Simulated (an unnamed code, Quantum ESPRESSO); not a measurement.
# Complex bands of HfO2, fluorite type, lattice constant set to 4.795 Å, part 4 of 4

Wanted: the complex band structure of HfO2, fluorite type, lattice constant set to 4.795 Å, as for a tunnel barrier.

Quantum ESPRESSO 7.5; plane-wave DFT, LDA, JTH PAW pseudopotentials; cross-check by the unnamed code with PAW datasets.

So far. Step 2 (Self-consistent run): The run needed 12 iterations to bring the estimated error under 1e-09 Ry. Step 5 (Complex bands with pwcond.x, with kind = 1): The message: “do_cond (5010): reading inputcond namelist”. The namelist reader stops at a key that the namelist doesn't hold; the line has to be put right or, where the proper key already stands in the input, deleted.

**6. Cross-check with the unnamed code**

A second code with its own PAW datasets, on the same atoms.

Level of this step: plane-wave DFT, LDA, unnamed-code PAW (unnamed code).

input.yaml

```yaml
crystal:
  lattice:
    - [3.3905770158, 0.0, 0.0]
    - [0.0, 3.3905770158, 0.0]
    - [0.0, 0.0, 4.795]
  atoms:
    - { symbol: Hf, position: [0.0, 0.0, 0.0] }
    - { symbol: O, position: [0.5, 0.0, 0.25] }
    - { symbol: O, position: [0.0, 0.5, 0.25] }
    - { symbol: Hf, position: [0.5, 0.5, 0.5] }
    - { symbol: O, position: [0.5, 0.0, 0.75] }
    - { symbol: O, position: [0.0, 0.5, 0.75] }
kpoints:
  mp_grid: { grid: [8, 8, 6] }
hamiltonian:
  xc: lda
scf:
  occupations: { method: fixed }
  convergence: { dr2_threshold: 1.0e-09 }
output:
  transmission:
    leads: [[0, 0]]
    kpoints: [[0, 0], [0.5, 0], [0.5, 0.5], [0.25, 0]]
    e_range: [-1.92, 7.44]
    de: 0.24
```

Started as:

```
dft run input.yaml --threads 2 --pin off --max-ram 4096MiB --backend cpu --events-out ev --progress --plain --runs-dir out
```

Numbers of over 12 decimals in the logs are rounded to 6 here.

The program printed:

```text
Engine: dft, x86_64-unknown-linux-gnu
Pseudopotentials: kind: paw
Pseudopotential: Hf, paw, valence charge 26, recommended cutoff 420 eV (normal), Hf.paw
Pseudopotential: O, paw, valence charge 6, recommended cutoff 420 eV (normal), O.paw
Functional definition: SPW92
  exchange = slater_x
  correlation = pw_c
Crystal: 6 atoms, lattice volume = 55.123 Å³
Basis set: ecut = 420 eV, 1061 PW (Γ)
Bands: 46, of which v1, the nominal top of the filled ones, is band 38 counted from 1 (37 counted from 0)
Symmetry: 32 space group operations
Space group: Fm-3m (ITA 225), of the structure as read, at distance tolerance 3.8e-5 Å
k-points: 60 of 384
Non-local potential: Hf, projectors of the file, l = 0: 3, l = 1: 2, l = 2: 2, l = 3: 3
Non-local potential: O, projectors of the file, l = 0: 2, l = 1: 2, l = 2: 1
PAW form: soft (Blöchl's): semilocal exchange-correlation on the pseudo side does not see the compensation charge
PAW frozen core: Hf, regenerated for the run's functional, and the local potential with it (the file was generated under x = pbe(κ = 0.804, μ = 0.219515), c = pbe(β = 0.066725))
PAW frozen core: O, regenerated for the run's functional, and the local potential with it (the file was generated under x = pbe(κ = 0.804, μ = 0.219515), c = pbe(β = 0.066725))
PAW one-centre angular grid: Hf, 590 points (default); XC on 64 Gauss nodes
PAW one-centre angular grid: O, 110 points (default); XC on 64 Gauss nodes
Initial density: superposition of atomic densities (neutral atoms: chi_scale 0, normalization atom), corrected by the library's trained network
Initial wavefunctions: pseudopotential atomic-orbital guess
Functional: x = slater, c = lda
SCF iter   1: F=—  HF=-33185.051254 eV  |F-HF|=—  |Δ(HF+E_count)|=         —  Δρ=1.92e-2  dr2=1.54e-1  ethr=1.77e-3  ⟨swp⟩=4.3  Hψ=7828  notcnv=0  defer=275
preconditioner: auto → Resta (q_TF=auto, 2.878 Å⁻¹)  ε∞=6.0  [insulator: Δε(μ)=3.712 eV  Ē_g=18.916 eV  n_scr=20 (ndim 8)  ℏωp=42.4 eV  f_vac=0.047  ε∞_Penn≈6.0]
SCF iter   2: F=—  HF=-33185.009412 eV  |F-HF|=—  |Δ(HF+E_count)|=   4.18e-2  Δρ=4.66e-3  dr2=4.47e-3  ethr=2.03e-4  ⟨swp⟩=2.0  Hψ=4317  notcnv=0  defer=353
SCF iter   3: F=—  HF=-33185.008694 eV  |F-HF|=—  |Δ(HF+E_count)|=   7.18e-4  Δρ=2.33e-3  dr2=1.09e-3  ethr=5.89e-6  ⟨swp⟩=2.0  Hψ=4206  notcnv=0  defer=357
SCF iter   4: F=—  HF=-33185.008527 eV  |F-HF|=—  |Δ(HF+E_count)|=   1.67e-4  Δρ=7.79e-4  dr2=1.56e-4  ethr=1.43e-6  ⟨swp⟩=2.0  Hψ=3922  notcnv=0  defer=268
SCF iter   5: F=—  HF=-33185.008414 eV  |F-HF|=—  |Δ(HF+E_count)|=   1.13e-4  Δρ=1.15e-4  dr2=4.15e-6  ethr=2.05e-7  ⟨swp⟩=2.0  Hψ=4277  notcnv=0  defer=237
SCF iter   6: F=—  HF=-33185.008424 eV  |F-HF|=—  |Δ(HF+E_count)|=   1.06e-5  Δρ=2.79e-5  dr2=3.46e-7  ethr=5.47e-9  ⟨swp⟩=2.0  Hψ=4778  notcnv=0  defer=237
SCF iter   7: F=—  HF=-33185.008424 eV  |F-HF|=—  |Δ(HF+E_count)|=   4.56e-8  Δρ=6.44e-6  dr2=2.47e-8  ethr=4.56e-10  ⟨swp⟩=2.1  Hψ=4789  notcnv=0  defer=237
SCF iter   8: F=—  HF=-33185.008424 eV  |F-HF|=—  |Δ(HF+E_count)|=   7.81e-9  Δρ=1.70e-6  dr2=1.84e-9  ethr=3.25e-11  ⟨swp⟩=2.3  Hψ=4145  notcnv=0  defer=237
SCF iter   9: F=-33185.008424 eV  HF=-33185.008424 eV  |F-HF|=0.00e0  |Δ(HF+E_count)|=   1.04e-9  Δρ=3.10e-7  dr2=2.16e-11  ethr=1.32e-12  ⟨swp⟩=9.7  Hψ=9153  notcnv=0
SCF 1 converged in 9 iterations: F = -33185.008424 eV  dr2 = 2.16e-11
  greatest PAW one-centre occupation: 0.999 electrons in one spin orbital (limit 2), on the Hf atom at site 3 (counted from 0), in its partial waves of l = 3
transmission: 12 of 48 steps passed
transmission: 24 of 48 steps passed
transmission: 36 of 48 steps passed
transmission: 48 of 48 steps passed
SCF converged after 9 iterations
Free energy (F): -33185.008424 eV
Harris-Foulkes:  -33185.008424 eV  (|F-HF|=0.00e0)
Internal energy: -33185.008424 eV  (E = F + TS)
E sigma→0 (E₀):  -33185.008424 eV
Fermi energy:    19.369067 eV
--- Per-component energies (eV) ---
  E_band       = 374.802473
  E_kinetic    = 1574.378982
  E_local      = -10519.227063  (includes V_loc(G=0)·N_el)
  E_nonlocal   = -2257.751732
  E_hartree    = 4911.088934
  E_xc         = -894.786867
  E_vxc        = -918.808337  (∫ρ·V_xc dr)
  E_paw        = -13966.743659  (= ΣΔE_a)
  E_vpaw       = 2674.021808  (= ΣTr[D̂ρ^β])
  E_aug_tail   = 0.010525  (compensation charges beyond the density's cutoff)
  E_ewald      = -12037.279715
  E_core_change = 5.302171  (= ΣΔE_core)
  E_smearing   = -0.000000  (= −TS)
  E_closure    = -0.000000  (closes the sum)
  Σ components = -33185.008424   (vs F -33185.008424, Δ=0.00e0)
--- Band table (eV; the first three rows and the last of 60) ---
  k-point 0: bands = [... 34 lower, 18.6505, 18.6505, 18.6505, 19.3691, 23.3116, 23.3309, 23.3309, 25.5149, ... 4 higher]
  k-point 1: bands = [... 34 lower, 17.8617, 18.6754, 18.6754, 18.7642, 23.4463, 23.4946, 23.7149, 25.3225, ... 4 higher]
  k-point 2: bands = [... 34 lower, 18.2644, 18.2644, 18.7007, 18.7007, 23.7777, 23.9422, 24.2401, 24.8446, ... 4 higher]
  k-point 59: bands = [... 34 lower, 17.5618, 17.5618, 19.1005, 19.1005, 24.6045, 24.6045, 25.0680, 25.0680, ... 4 higher]
--- Transmission ---
  basis      : 101 plane waves across, 12 finite elements along
  points     : 4, as listed
  energies   : 40 from -1.920000 to 7.440000 eV about the Fermi level, 0.240000 eV apart; the leads are filled to 1.971244 eV, and channels, transmission and decay are at 1.920000 eV
  crystal 0  : O4Hf2, at the sites [0, 0], period 4.7950 Å: whole cells are its period
    offset         : up to 0.0000 Å between an atom of the period and one for which it stands
    channels       : 0.000000e0 a spin
    conductance    : none, the energies end too early or step too widely for 300 K: set another output.transmission.e_range or a lower de, or, where they end at an eighth of basis.ecutwfc, a higher one
    slowest decay  : 0.2662 /Å at (0.0000, 0.0000)
```

Run time: 21 s. Hardware: 2 threads of Intel Xeon Platinum 8488C (Sapphire Rapids), shared host; peak memory 0.47 GiB.

Numbers from this step:

```
free energy                                      : -33185.0084 eV
gap by band count                                : 3.942 eV
symmetry operations                              : 32
slowest decay at the grid energy nearest mid-gap : 0.2662 Å⁻¹
peak of the smallest κ at the zone centre        : 0.2662 Å⁻¹
peak of the smallest κ at (1/2, 0)               : 0.4804 Å⁻¹
peak of the smallest κ at (1/2, 1/2)             : 0.4828 Å⁻¹
peak of the smallest κ at (1/4, 0)               : 0.3278 Å⁻¹
valence top, on the run's zero                   : 19.37 eV
```

K across = (0, 0) in the cell's reciprocal vectors; values within 0.0025 1/Å of each other count once, columns are sorted by size at each energy, a dash where no further value was kept. The Im kz of the slowest decaying states by energy, zero at the highest filled level of the SCF mesh:

| energy (eV) | decay 1 (Å⁻¹) | decay 2 (Å⁻¹) | decay 3 (Å⁻¹) |
| --- | --- | --- | --- |
| -1.92 | 0.798 | 0.940 | 1.20 |
| -1.68 | 0.746 | 0.925 | 1.18 |
| -1.20 | 0.600 | 0.896 | 1.14 |
| -0.96 | 0.476 | 0.880 | 1.12 |
| -0.72 | 0.00455 | 0.00985 | 0.864 |
| -0.24 | 0.151 | 0.434 | 0.829 |
| 0.00 | 0.0167 | 0.181 | 0.499 |
| 0.24 | 0.131 | 0.203 | 0.546 |
| 0.72 | 0.218 | 0.235 | 0.612 |
| 0.96 | 0.246 | 0.636 | 0.727 |
| 1.20 | 0.255 | 0.271 | 0.657 |
| 1.68 | 0.265 | 0.309 | 0.650 |
| 1.92 | 0.266 | 0.324 | 0.621 |
| 2.16 | 0.265 | 0.337 | 0.589 |
| 2.64 | 0.254 | 0.358 | 0.516 |
| 2.88 | 0.243 | 0.365 | 0.473 |
| 3.36 | 0.204 | 0.361 | 0.377 |
| 3.60 | 0.168 | 0.282 | 0.379 |
| 3.84 | 0.104 | 0.157 | 0.222 |
| 4.32 | 0.384 | 0.549 | 0.748 |
| 4.56 | 0.383 | 0.513 | 0.746 |
| 4.80 | 0.381 | 0.478 | 0.744 |
| 5.28 | 0.203 | 0.372 | 0.410 |
| 5.52 | 0.262 | 0.365 | 0.377 |
| 5.76 | 0.302 | 0.342 | 0.357 |
| 6.24 | 0.147 | 0.264 | 0.335 |
| 6.48 | 0.214 | 0.269 | 0.321 |
| 6.72 | 0.143 | 0.305 | 0.343 |
| 7.20 | 0.261 | 0.391 | 0.440 |
| 7.44 | 0.232 | 0.394 | 0.474 |

K across = (0, 0) in the cell's reciprocal vectors. The Re kz of states that move upwards by energy, zero at the highest filled level of the SCF mesh:

| energy (eV) | channel 1 (Å⁻¹) | channel 2 (Å⁻¹) | channel 3 (Å⁻¹) | channel 4 (Å⁻¹) |
| --- | --- | --- | --- | --- |
| -1.92 | -0.425 | -0.279 | 0.0866 | 0.0866 |
| -1.44 | -0.356 | -0.207 | 0.297 | 0.297 |
| -0.96 | -0.281 | -0.115 | 0.512 | 0.512 |
| -0.48 | -0.192 | - | - | - |
| 0.00 | - | - | - | - |
| 0.48 | - | - | - | - |
| 0.96 | - | - | - | - |
| 1.44 | - | - | - | - |
| 1.92 | - | - | - | - |
| 2.40 | - | - | - | - |
| 2.88 | - | - | - | - |
| 3.12 | - | - | - | - |
| 3.60 | - | - | - | - |
| 4.08 | 0.111 | 0.189 | 0.221 | - |
| 4.56 | 0.297 | 0.431 | 0.510 | - |
| 5.04 | -0.603 | - | - | - |
| 5.52 | -0.419 | - | - | - |
| 6.00 | -0.189 | - | - | - |
| 6.48 | - | - | - | - |
| 6.96 | 0.0828 | - | - | - |
| 7.44 | 0.265 | - | - | - |

K across = (1/2, 0) in the cell's reciprocal vectors; values within 0.0025 1/Å of each other count once, columns are sorted by size at each energy, a dash where no further value was kept. Im kz of the slowest decaying states against energy, zero at the highest filled level of the SCF mesh:

| energy (eV) | decay 1 (Å⁻¹) | decay 2 (Å⁻¹) | decay 3 (Å⁻¹) |
| --- | --- | --- | --- |
| -1.92 | 0.129 | 0.331 | 1.15 |
| -1.68 | 0.223 | 0.397 | 1.14 |
| -1.20 | 0.325 | 0.488 | 1.11 |
| -0.96 | 0.358 | 0.522 | 1.10 |
| -0.72 | 0.119 | 0.386 | 0.550 |
| -0.24 | 0.290 | 0.426 | 0.592 |
| 0.00 | 0.337 | 0.441 | 0.608 |
| 0.24 | 0.375 | 0.454 | 0.621 |
| 0.72 | 0.433 | 0.471 | 0.638 |
| 0.96 | 0.455 | 0.476 | 0.643 |
| 1.20 | 0.474 | 0.479 | 0.645 |
| 1.68 | 0.480 | 0.504 | 0.644 |
| 1.92 | 0.477 | 0.516 | 0.641 |
| 2.16 | 0.473 | 0.524 | 0.636 |
| 2.64 | 0.458 | 0.528 | 0.625 |
| 2.88 | 0.446 | 0.521 | 0.622 |
| 3.36 | 0.416 | 0.485 | 0.621 |
| 3.60 | 0.395 | 0.454 | 0.623 |
| 3.84 | 0.370 | 0.412 | 0.626 |
| 4.32 | 0.258 | 0.298 | 0.632 |
| 4.56 | 0.242 | 0.635 | 0.678 |
| 4.80 | 0.154 | 0.636 | - |
| 5.28 | 0.455 | 0.645 | - |
| 5.52 | 0.477 | 0.648 | - |
| 5.76 | 0.485 | 0.652 | 1.49 |
| 6.24 | 0.241 | 0.477 | 0.660 |
| 6.48 | 0.303 | 0.464 | 0.665 |
| 6.72 | 0.348 | 0.445 | 0.672 |
| 7.20 | 0.389 | 0.413 | 0.687 |
| 7.44 | 0.349 | 0.437 | 0.695 |

K across = (1/2, 1/2) in the cell's reciprocal vectors; values within 0.0025 1/Å of each other count once, columns are sorted by size at each energy, a dash where no further value was kept. The Im kz of the slowest decaying states by energy, zero at the highest filled level of the SCF mesh:

| energy (eV) | decay 1 (Å⁻¹) | decay 2 (Å⁻¹) | decay 3 (Å⁻¹) |
| --- | --- | --- | --- |
| -1.92 | 0.143 | 0.411 | 1.48 |
| -1.68 | 0.288 | 0.298 | 0.427 |
| -1.44 | 0.388 | 0.402 | 0.440 |
| -1.20 | 0.436 | 0.451 | 0.455 |
| -0.96 | 0.433 | 0.461 | 0.508 |
| -0.72 | 0.395 | 0.469 | 0.552 |
| -0.48 | 0.306 | 0.474 | 0.590 |
| -0.24 | 0.479 | 0.622 | 1.35 |
| 0.00 | 0.0407 | 0.482 | 0.651 |
| 0.24 | 0.372 | 0.483 | 0.677 |
| 0.72 | 0.481 | 0.566 | 0.721 |
| 0.96 | 0.477 | 0.623 | 0.740 |
| 1.20 | 0.472 | 0.667 | 0.757 |
| 1.44 | 0.465 | 0.704 | 0.773 |
| 1.68 | 0.456 | 0.734 | 0.787 |
| 1.92 | 0.444 | 0.759 | 0.800 |
| 2.16 | 0.429 | 0.780 | 0.813 |
| 2.40 | 0.412 | 0.798 | 0.824 |
| 2.64 | 0.390 | 0.813 | 0.834 |
| 2.88 | 0.363 | 0.825 | 0.844 |
| 3.12 | 0.330 | 0.836 | 0.852 |
| 3.36 | 0.287 | 0.844 | 0.860 |
| 3.60 | 0.227 | 0.851 | 0.868 |
| 3.84 | 0.128 | 0.856 | 0.874 |
| 4.08 | 0.859 | 0.880 | 0.887 |
| 4.32 | 0.854 | 0.861 | 0.885 |
| 4.56 | 0.820 | 0.862 | 0.890 |
| 4.80 | 0.783 | 0.861 | 0.894 |
| 5.28 | 0.0510 | 0.701 | 0.856 |
| 5.52 | 0.0896 | 0.652 | 0.851 |
| 5.76 | 0.590 | 0.845 | 0.905 |
| 6.00 | 0.496 | 0.837 | 0.906 |
| 6.24 | 0.331 | 0.829 | 0.907 |
| 6.48 | 0.424 | 0.818 | 0.907 |
| 6.72 | 0.473 | 0.806 | 0.871 |
| 6.96 | 0.506 | 0.792 | 0.830 |
| 7.20 | 0.531 | 0.776 | 0.783 |
| 7.44 | 0.550 | 0.729 | 0.757 |

K across = (1/4, 0) in the cell's reciprocal vectors; values within 0.0025 1/Å of each other count once, columns are sorted by size at each energy, a dash where no further value was kept. Im kz of the slowest decaying states against energy, zero at the highest filled level of the SCF mesh:

| energy (eV) | decay 1 (Å⁻¹) | decay 2 (Å⁻¹) | decay 3 (Å⁻¹) |
| --- | --- | --- | --- |
| -1.92 | 0.0837 | 0.581 | 1.48 |
| -1.68 | 0.485 | 1.46 | - |
| -1.44 | 0.0566 | 0.445 | 0.511 |
| -1.20 | 0.231 | 0.526 | 0.608 |
| -0.96 | 0.308 | 0.576 | 0.657 |
| -0.72 | 0.361 | 0.611 | 0.690 |
| -0.48 | 0.105 | 0.400 | 0.637 |
| -0.24 | 0.127 | 0.163 | 0.432 |
| 0.00 | 0.190 | 0.201 | 0.457 |
| 0.24 | 0.231 | 0.233 | 0.477 |
| 0.72 | 0.273 | 0.294 | 0.507 |
| 0.96 | 0.288 | 0.317 | 0.518 |
| 1.20 | 0.301 | 0.336 | 0.527 |
| 1.44 | 0.311 | 0.352 | 0.533 |
| 1.68 | 0.319 | 0.365 | 0.536 |
| 1.92 | 0.324 | 0.376 | 0.538 |
| 2.16 | 0.327 | 0.384 | 0.538 |
| 2.40 | 0.328 | 0.391 | 0.536 |
| 2.64 | 0.326 | 0.395 | 0.532 |
| 2.88 | 0.321 | 0.397 | 0.525 |
| 3.12 | 0.313 | 0.396 | 0.516 |
| 3.36 | 0.301 | 0.391 | 0.504 |
| 3.60 | 0.284 | 0.382 | 0.488 |
| 3.84 | 0.259 | 0.365 | 0.467 |
| 4.08 | 0.221 | 0.336 | 0.441 |
| 4.32 | 0.157 | 0.281 | 0.405 |
| 4.56 | 0.136 | 0.351 | 0.635 |
| 4.80 | 0.255 | 0.614 | 0.635 |
| 5.28 | 0.0955 | 0.489 | 0.550 |
| 5.52 | 0.220 | 0.523 | 0.618 |
| 5.76 | 0.272 | 0.500 | 0.588 |
| 6.00 | 0.3 | 0.480 | 0.560 |
| 6.24 | 0.166 | 0.313 | 0.460 |
| 6.48 | 0.245 | 0.316 | 0.441 |
| 6.72 | 0.295 | 0.310 | 0.42 |
| 6.96 | 0.295 | 0.331 | 0.397 |
| 7.20 | 0.270 | 0.358 | 0.372 |
| 7.44 | 0.227 | 0.343 | 0.379 |

**7. The arithmetic**

T falls as exp(−2κd). With κ = 0.267 1/Å, 10 Å of barrier pass exp(−2 × 0.267 × 10) = 0.0048 of that channel, interfaces aside.

**8. Summary of results**

| Item | Value |
| --- | --- |
| gap on the SCF mesh | 4.01 eV |
| smallest κ at mid-gap among the four k points, at the zone centre | 0.267 Å⁻¹ |
| peak of the smallest κ in the stop band at the zone centre | 0.267 Å⁻¹ |
| peak of the smallest κ in the stop band at (1/2, 0) | 0.483 Å⁻¹ |
| peak of the smallest κ in the stop band at (1/2, 1/2) | 0.486 Å⁻¹ |
| peak of the smallest κ in the stop band at (1/4, 0) | 0.327 Å⁻¹ |
| energy of the peak at the zone centre, over the highest filled level | 1.92 eV |
| peak at the zone centre by the unnamed code | 0.266 Å⁻¹ |

In words: With a gap of 4.01 eV on the mesh, the smallest κ at mid-gap among the four k points, at the zone centre is 0.267 Å⁻¹ (LDA, JTH PAW). For a barrier with the Fermi level at mid-gap the slowest state found, at the zone centre, loses a factor of ten in probability every 4.3 Å or so. Stop bands away from the zone centre are mostly wider than the gap, so their peaks can lie above the conduction bottom. At the zone centre pwcond's peak is 0.267 and the unnamed code's 0.266 1/Å, 0 % apart. The cell is the a/√2 one, turned by 45°, with two primitive cells, so X along [001] folds onto kz = 0. A semilocal gap is too small, often by a third to a half and by more in narrow-gap crystals, so real barriers decay faster. Spin-orbit coupling is left out; depending on the atoms that carry the levels of interest, it can split and shift them by tenths of an eV to an eV or more.

[Logs are printed without paths, hosts, clocks, repeated set-up lines and the standing remarks that a program may print on its own settings, such as how far it seeks lower states.]

[Hosts, paths, dates, database ids (printed as entryN), source tags and the programs' standing remarks are cut or masked in the printed files.]

[Maps of the electrostatic potential energy from the unnamed code leave out the sawtooth potential of an applied field or a dipole correction, so their vacuum need not be flat; planar profiles and work functions include it.]
